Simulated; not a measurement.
# 1T-SnS2 bilayer (AA) in a perpendicular field, part 2 of 3

Wanted: the out-of-plane response of the 1T-SnS2 bilayer (AA). A positive field points along +c.

Plane-wave DFT, PBE-D3(BJ), built-in PAW.

So far. Step 2 (Relaxing the slab): The lattice constant a goes from 3.700 to 3.667 Å.

## Step 3: Atoms held, field 0, start network

A sawtooth potential applies the field, turning back in the middle of the vacuum. With the dipole correction the typed value is the field outside the slab. The induced dipole is small, so the SCF threshold is tight.

The cell differs from the one that the last finished run ended in (c 44.230 → 26.778 Å).

File input.yaml:

```yaml
crystal:
  lattice:
    - [3.6672632796, 0.0, 0.0]
    - [-1.8336316398, 3.1759431625, 0.0]
    - [0.0, 0.0, 26.7779092762]
  atoms:
    - { symbol: S, position: [0.6666666667, 0.3333333333, 0.3360979346] }
    - { symbol: Sn, position: [0.0, 0.0, 0.3914598517] }
    - { symbol: S, position: [0.3333333333, 0.6666666667, 0.4467329581] }
    - { symbol: S, position: [0.6666666667, 0.3333333333, 0.5532670419] }
    - { symbol: Sn, position: [0.0, 0.0, 0.6085401483] }
    - { symbol: S, position: [0.3333333333, 0.6666666667, 0.6639020654] }
kpoints:
  mp_grid: { grid: [18, 18, 1] }
  band_path:
    path: [[0, 0, 0], [0.5, 0, 0], [0.33333333, 0.33333333, 0], [0, 0, 0]]
    npoints: 16
hamiltonian:
  xc: pbe
  dispersion: d3bj
scf:
  occupations: { method: fermi_dirac, width: 0.02585 }
  convergence: { dr2_threshold: 1.0e-10 }
efield:
  axis: 3
  dipole_correction: true
  ramp_position: 0.97
  ramp_width: 0.06
  amplitude: 0
output:
  dos: { projected: true, e_range: [-6, 5] }
  write_potential: true
  write_density: true
  volumetric_format: npy
  elf: true
```

Run with:

```sh
> dft run input.yaml --threads 2 --pin off --max-ram 3072MiB --backend cpu --events-out ev --progress --plain --runs-dir out
```

Numbers of over 12 decimals in the logs are rounded to 6 here.

What it wrote:

```text
[...]
Crystal: 6 atoms, lattice volume = 311.883 Å³
Basis set: ecut = 420 eV, 6053 PW (Γ)
Bands: 32, of which v1, the nominal top of the filled ones, is band 26 counted from 1 (25 counted from 0)
Symmetry: 6 space group operations
k-points: 37 of 324 (time reversal used)
[...]
SCF iter   1: F=—  HF=-15660.560744 eV  |F-HF|=—  |Δ(HF+E_count)|=         —  Δρ=1.02e-3  dr2=1.68e-2  ethr=1.77e-3  p=0.000 e·Å  D=5.13e-14 V/Å  ΔV_dip=-0.00 eV  dr2_dipole=1.72e-8  V_vac-E_F(+/−)=5.80/5.80 eV  ⟨swp⟩=12.5  Hψ=7669  notcnv=0
efield: sawtooth ramp at fractional position 0.9700 (set: `efield.ramp_position`, or a place that a band, a saddle search or an elastic batch's reference lends), width 0.0600; the density the first Hamiltonian is built on has a dipole p = 0.000 e·Å; the dipole correction subtracts the counter field D = 5.13e-14 V/Å, which shifts the + side's vacuum level by -0.00 eV against the − side's; the planar-averaged density in the ramp window peaks in size at 6.2e-6 e/Å³
[...]
SCF iter   2: F=—  HF=-15660.559955 eV  |F-HF|=—  |Δ(HF+E_count)|=   7.89e-4  Δρ=1.11e-3  dr2=2.64e-2  ethr=3.24e-5  p=-0.000 e·Å  D=-3.77e-5 V/Å  ΔV_dip=0.00 eV  dr2_dipole=1.09e-7  V_vac-E_F(+/−)=5.99/5.99 eV  ⟨swp⟩=3.7  Hψ=2349  notcnv=0  defer=70
[...]
SCF iter  10: F=-15660.557867 eV  HF=-15660.557867 eV  |F-HF|=1.15e-10  |Δ(HF+E_count)|=   2.07e-9  Δρ=1.29e-7  dr2=4.69e-11  ethr=1.00e-12  p=0.000 e·Å  D=5.31e-8 V/Å  ΔV_dip=-0.00 eV  dr2_dipole=3.14e-13  V_vac-E_F(+/−)=5.96/5.96 eV  ⟨swp⟩=9.5  Hψ=4498  notcnv=0
SCF 1 converged in 10 iterations: F = -15660.557867 eV  dr2 = 4.69e-11
[...]
NSCF: frozen V_eff on 49 k-points
efield: sawtooth ramp at fractional position 0.9700 (kept from the solve that this one continues, or follows in the run), width 0.0600; the density the first Hamiltonian is built on has a dipole p = 0.000 e·Å; the dipole correction subtracts the counter field D = 5.31e-8 V/Å, which shifts the + side's vacuum level by -0.00 eV against the − side's; the planar-averaged density in the ramp window peaks in size at 2.0e-8 e/Å³
[...]
SCF converged after 10 iterations
Free energy (F): -15660.557867 eV
[...]
Internal energy: -15660.557867 eV  (E = F + TS)
E sigma→0 (E₀):  -15660.557867 eV
Fermi energy:    -0.240615 eV
Dipole field:    D = -0.000001 V/Å  (p = -0.000001 e·Å, saw-weighted, corrected)
Work function:   Φ+ = 5.9591 eV   Φ− = 5.9591 eV
Levels:          The Fermi level and band energies are counted from a zero that moves with the ramp; work functions are not
[...]
--- Band table (eV; the first three rows and the last of 37) ---
  k-point 0: bands = [... 22 lower, -1.2060, -1.2060, -1.1307, -1.1307, 1.1674, 1.8166, 2.7663, 2.8021, ... 2 higher]
  k-point 1: bands = [... 22 lower, -1.3023, -1.2375, -1.1679, -1.0865, 1.3590, 1.8863, 2.9594, 3.0010, ... 2 higher]
  k-point 2: bands = [... 22 lower, -1.6373, -1.2311, -1.1331, -1.0332, 1.7149, 1.9668, 3.3554, 3.4255, ... 2 higher]
  k-point 36: bands = [... 22 lower, -2.0162, -2.0162, -1.4310, -1.4310, 1.3021, 1.8599, 4.7330, 4.7330, ... 2 higher]
```

The job ended after 64 s (2 threads of Arm Neoverse N1, shared host; peak memory 0.72 GiB; 2.1 min of CPU time).

The column dr2 measures how far the density is from self-consistency, as an energy; F and HF (Harris–Foulkes) agree once it is small.

This step gave:

```
gap on the k-mesh                  : 1.518 eV
dipole along the normal            : -9.50e-7 e·Å
gap along the path                 : 1.517 eV
smallest direct gap along the path : 1.734 eV
ionisation energy, upper face      : 6.738 eV
electron affinity, upper face      : 5.222 eV
gap, the smaller of path and mesh  : 1.517 eV
```

Running mean over a fixed 2.5 Å (it still follows the layers) of the planar mean; the ramp of the sawtooth is left out. Electron's electrostatic potential energy less the Fermi level against z:

z (Å), electron's electrostatic potential energy less the Fermi level (eV) and a bar from the least value:
```
      3.5       5.96 ##############################
      4.0       5.96 ##############################
      4.5       5.96 ##############################
      5.0       5.96 ##############################
      5.5       5.95 ##############################
      6.0       5.94 ##############################
      6.5       5.85 ##############################
      7.0       5.45 #############################
      7.5       3.99 ########################
      8.0       1.84 ##################
      8.5      -0.39 ###########
      9.0      -2.26 ######
      9.5      -3.46 ##
     10.0      -4.10 
     10.5      -4.22 
     11.0      -4.09 
     11.5      -3.42 ##
     12.0      -2.21 ######
     12.5      -0.44 ###########
     13.0       1.08 ################
     13.5       1.40 #################
     14.0       0.53 ##############
     14.5      -1.27 #########
     15.0      -2.81 ####
     15.5      -3.81 #
     16.0      -4.18 
     16.5      -4.20 
     17.0      -3.91 #
     17.5      -2.98 ####
     18.0      -1.52 ########
     18.5       0.59 ##############
     19.0       2.83 #####################
     19.5       4.79 ###########################
     20.0       5.70 #############################
     20.5       5.91 ##############################
     21.0       5.95 ##############################
     21.5       5.96 ##############################
     22.0       5.96 ##############################
     22.5       5.96 ##############################
     23.0       5.96 ##############################
     23.5       5.96 ##############################
```

The density of states has structure finer than the step of the table below, so its rows give means over 0.25 eV, whole bins alone (the curve runs from -6 to 2.71 eV). Peaks (eV: height): -2.640: 11.9, -1.560: 11.3, -1.290: 12.7, -1.150: 14.3, -1.090: 19.0, -0.840: 12.2, 2.220: 10.5.

Table of density of states by energy, zero at the Fermi level of the run, which the smearing sets inside the gap; means over each step:

energy (eV), density of states (states/eV a cell) and a bar:
```
    -5.75        0.7 ##
    -5.50        0.6 ##
    -5.25        0.7 ##
    -5.00        2.2 #######
    -4.75        3.6 ###########
    -4.50        3.1 ##########
    -4.25        2.4 ########
    -4.00        2.7 #########
    -3.75        3.3 ##########
    -3.50        3.7 ###########
    -3.25        5.0 ################
    -3.00        5.4 #################
    -2.75        4.7 ###############
    -2.50        3.5 ###########
    -2.25        2.7 ########
    -2.00        4.0 ############
    -1.75        5.0 ################
    -1.50        6.6 #####################
    -1.25        9.4 #############################
    -1.00        9.6 ##############################
    -0.75        2.6 ########
    -0.50        0.0 
    -0.25        0.0 
     0.00        0.0 
     0.25        0.0 
     0.50        0.0 
     0.75        0.3 #
     1.00        1.5 #####
     1.25        1.9 ######
     1.50        3.3 ##########
     1.75        3.2 ##########
     2.00        4.3 #############
     2.25        1.8 ######
     2.50        0.0
```

Projected DOS per atom over height of the atomic layer and energy from the Fermi level. Layers: S Sn S S Sn S from below.

Ten even steps from '0' (0.00 states/eV) to '9' (2.52 states/eV), each cell a mean:
```
000000
121121
222222
111111
000000
000000
000000
000000
101101
909909
606606
403304
202202
313313
324423
213312
212212
111111
222222
111111
000000
000000
```
Columns: height of the atomic layer (Å) from 9 to 17.8 (not evenly spaced); rows upwards: energy from the Fermi level (eV) from -5.96 to 2.68.

Electronic bands along the path, in eV, zero at the Fermi level of the run, which the smearing sets inside the gap:

```csv
point,band 23,band 24,band 25,band 26,band 27,band 28,band 29,band 30
Γ,-0.97,-0.97,-0.89,-0.89,1.41,2.06,3.01,3.04
halfway,-1.67,-0.99,-0.99,-0.83,1.60,1.93,4.03,4.28
M,-1.49,-1.29,-1.20,-1.00,0.74,0.89,3.87,3.99
halfway,-1.74,-1.58,-1.32,-1.09,1.45,1.58,4.75,4.97
K,-1.78,-1.78,-1.19,-1.19,1.54,2.10,4.97,4.97
halfway,-1.75,-1.59,-1.25,-0.83,2.04,2.06,4.70,4.81
Γ,-0.97,-0.97,-0.89,-0.89,1.41,2.06,3.01,3.04
```

Electrostatic potential energy in the ca plane at fractional y = 0.000, with atoms of Sn within 0.2 Å of it. With pseudopotentials it is smooth inside the atoms' cores, unlike the true potential.

Values in eV, 6 rows by 16 columns, each cell a mean:
```
  6   6   6   6   6   6   5   0  -8  -9   0   5   4  -4  -5 -10
  6   6   6   6   6   6   5   1  -8  -8   1   4   4   0 -10  -6
  6   6   6   6   6   6   4  -1   1   1  -1   4   3  -1   1   0
  6   6   6   6   6   6   4   0  -1  -1   0   4   3   0  -1   0
  6   6   6   6   6   6   5   1 -12 -12   1   5   4   0 -13 -10
  6   6   6   6   6   6   5  -1  -5  -5   0   5   4  -5  -1  -8
```
Columns run along c (16.0 Å, from fractional 0.07 to 0.66 of the cell; values clipped at the 3rd and 97th percentile), rows up along a (3.7 Å). Atoms in or near the plane, at fractional coordinates: Sn at (0.39, 0.00), Sn at (0.61, 0.00).

Valence density in the ca plane at fractional y = 0.000, with atoms of Sn within 0.2 Å of it. It is the smooth field of the valence electrons, not physical close to the nuclei.

Values in units of 1e0 e/Å³, 6 rows by 16 columns, each cell a mean:
```
0.0 0.0 0.0 0.0 0.0 0.0 0.0 0.1 3.6 3.5 0.1 0.0 0.0 0.2 5.0 2.1
0.0 0.0 0.0 0.0 0.0 0.0 0.0 0.2 0.4 0.4 0.2 0.1 0.1 0.2 0.5 0.4
0.0 0.0 0.0 0.0 0.0 0.0 0.1 0.3 0.2 0.2 0.3 0.1 0.1 0.3 0.2 0.2
0.0 0.0 0.0 0.0 0.0 0.0 0.1 0.3 0.2 0.2 0.3 0.1 0.1 0.3 0.2 0.2
0.0 0.0 0.0 0.0 0.0 0.0 0.0 0.2 0.9 0.8 0.2 0.0 0.1 0.2 1.1 0.6
0.0 0.0 0.0 0.0 0.0 0.0 0.0 0.1 5.4 5.2 0.1 0.0 0.0 0.2 7.5 3.0
```
Columns run along c (16.0 Å, from fractional 0.07 to 0.66 of the cell), rows up along a (3.7 Å). Atoms in or near the plane, at fractional coordinates: Sn at (0.39, 0.00), Sn at (0.61, 0.00).

ELF in the ca plane at fractional y = 0.000, with atoms of Sn within 0.2 Å of it. It is the smooth field of the valence electrons, not physical close to the nuclei.

Values, 6 rows by 16 columns, each cell a mean:
```
0.00 0.00 0.00 0.00 0.00 0.00 0.03 0.17 0.16 0.16 0.17 0.02 0.04 0.20 0.12 0.19
0.00 0.00 0.00 0.00 0.00 0.04 0.28 0.49 0.29 0.30 0.48 0.16 0.24 0.48 0.26 0.34
0.00 0.00 0.00 0.00 0.00 0.12 0.59 0.72 0.35 0.36 0.72 0.31 0.45 0.70 0.27 0.45
0.00 0.00 0.00 0.00 0.00 0.10 0.53 0.69 0.35 0.35 0.69 0.28 0.41 0.67 0.27 0.44
0.00 0.00 0.00 0.00 0.00 0.02 0.16 0.36 0.26 0.26 0.35 0.10 0.15 0.36 0.24 0.29
0.00 0.00 0.00 0.00 0.00 0.00 0.02 0.14 0.12 0.13 0.14 0.01 0.02 0.18 0.08 0.17
```
Columns run along c (16.0 Å, from fractional 0.07 to 0.66 of the cell), rows up along a (3.7 Å). Atoms in or near the plane, at fractional coordinates: Sn at (0.39, 0.00), Sn at (0.61, 0.00).

The gap is 1.52 eV, with the valence edge 6.74 eV and the conduction edge 5.22 eV under the upper vacuum level.

## Step 4: Single point, field 0.1 V/Å

input.yaml, as its differences from that of step 3:

```diff
@@ -26,7 +26,6 @@
   dipole_correction: true
-  ramp_position: 0.97
-  ramp_width: 0.06
-  amplitude: 0
+  ramp_position: 0.9533
+  ramp_width: 0.0934
+  amplitude: 0.1
 output:
-  dos: { projected: true, e_range: [-6, 5] }
   write_potential: true
@@ -34,2 +33 @@
   volumetric_format: npy
-  elf: true
```

What it wrote:

```text
[...]
Crystal: 6 atoms, lattice volume = 311.883 Å³
Basis set: ecut = 420 eV, 6053 PW (Γ)
Bands: 32, of which v1, the nominal top of the filled ones, is band 26 counted from 1 (25 counted from 0)
Symmetry: 6 space group operations
k-points: 37 of 324 (time reversal used)
[...]
k-point 0: bands = [... 22 lower, -1.2261, -1.2261, -1.1104, -1.1104, 1.1638, 1.8192, 2.7370, 2.8309, ... 2 higher]
  k-point 1: bands = [... 22 lower, -1.3060, -1.2231, -1.1873, -1.0673, 1.3548, 1.8897, 2.9315, 3.0283, ... 2 higher]
  k-point 2: bands = [... 22 lower, -1.6208, -1.2298, -1.1500, -1.0167, 1.7068, 1.9741, 3.3336, 3.4465, ... 2 higher]
  k-point 36: bands = [... 22 lower, -2.0220, -2.0177, -1.4368, -1.4190, 1.2983, 1.8631, 4.7202, 4.7396, ... 2 higher]
[key lines of the parts left out:]
SCF converged after 12 iterations
Free energy (F): -15660.561001 eV
Fermi energy:    -0.240621 eV
Dipole field:    D = 0.036366 V/Å  (p = 0.062680 e·Å, saw-weighted, corrected)
```

It took 63 s on 2 threads; peak memory 0.7 GiB; 2.1 min of CPU time.

The dipole is 0.0627 e·Å, and the gap 1.491 eV.

## Step 5: Single point, field -0.1 V/Å

input.yaml, as its differences from that of step 4:

```diff
@@ -28,3 +28,3 @@
   ramp_width: 0.0934
-  amplitude: 0.1
+  amplitude: -0.1
 output:
```

What it wrote:

```text
[...]
Crystal: 6 atoms, lattice volume = 311.883 Å³
Basis set: ecut = 420 eV, 6053 PW (Γ)
Bands: 32, of which v1, the nominal top of the filled ones, is band 26 counted from 1 (25 counted from 0)
Symmetry: 6 space group operations
k-points: 37 of 324 (time reversal used)
[...]
k-point 0: bands = [... 22 lower, -1.2261, -1.2261, -1.1104, -1.1104, 1.1638, 1.8192, 2.7370, 2.8309, ... 2 higher]
  k-point 1: bands = [... 22 lower, -1.3060, -1.2231, -1.1873, -1.0673, 1.3548, 1.8897, 2.9315, 3.0283, ... 2 higher]
  k-point 2: bands = [... 22 lower, -1.6208, -1.2298, -1.1500, -1.0167, 1.7068, 1.9741, 3.3336, 3.4465, ... 2 higher]
  k-point 36: bands = [... 22 lower, -2.0220, -2.0177, -1.4368, -1.4190, 1.2983, 1.8631, 4.7202, 4.7396, ... 2 higher]
[key lines of the parts left out:]
SCF converged after 12 iterations
Free energy (F): -15660.561001 eV
Fermi energy:    -0.240621 eV
Dipole field:    D = -0.036366 V/Å  (p = -0.062680 e·Å, saw-weighted, corrected)
```

Wall time 64 s (2 threads); peak memory 0.7 GiB; 2.1 min of CPU time.

The dipole is -0.0627 e·Å, and the gap 1.491 eV.

(Part 2 of 3 ends here.)

[Logs are printed without paths, hosts, clocks, repeated set-up lines and the standing remarks that a program may print on its own settings, such as how far it seeks lower states.]

[Hosts, paths, dates, database ids (printed as entryN), source tags and the programs' standing remarks are cut or masked in the printed files.]

[Maps of the electrostatic potential energy from the program leave out the sawtooth potential of an applied field or a dipole correction, so their vacuum need not be flat; planar profiles and work functions include it.]
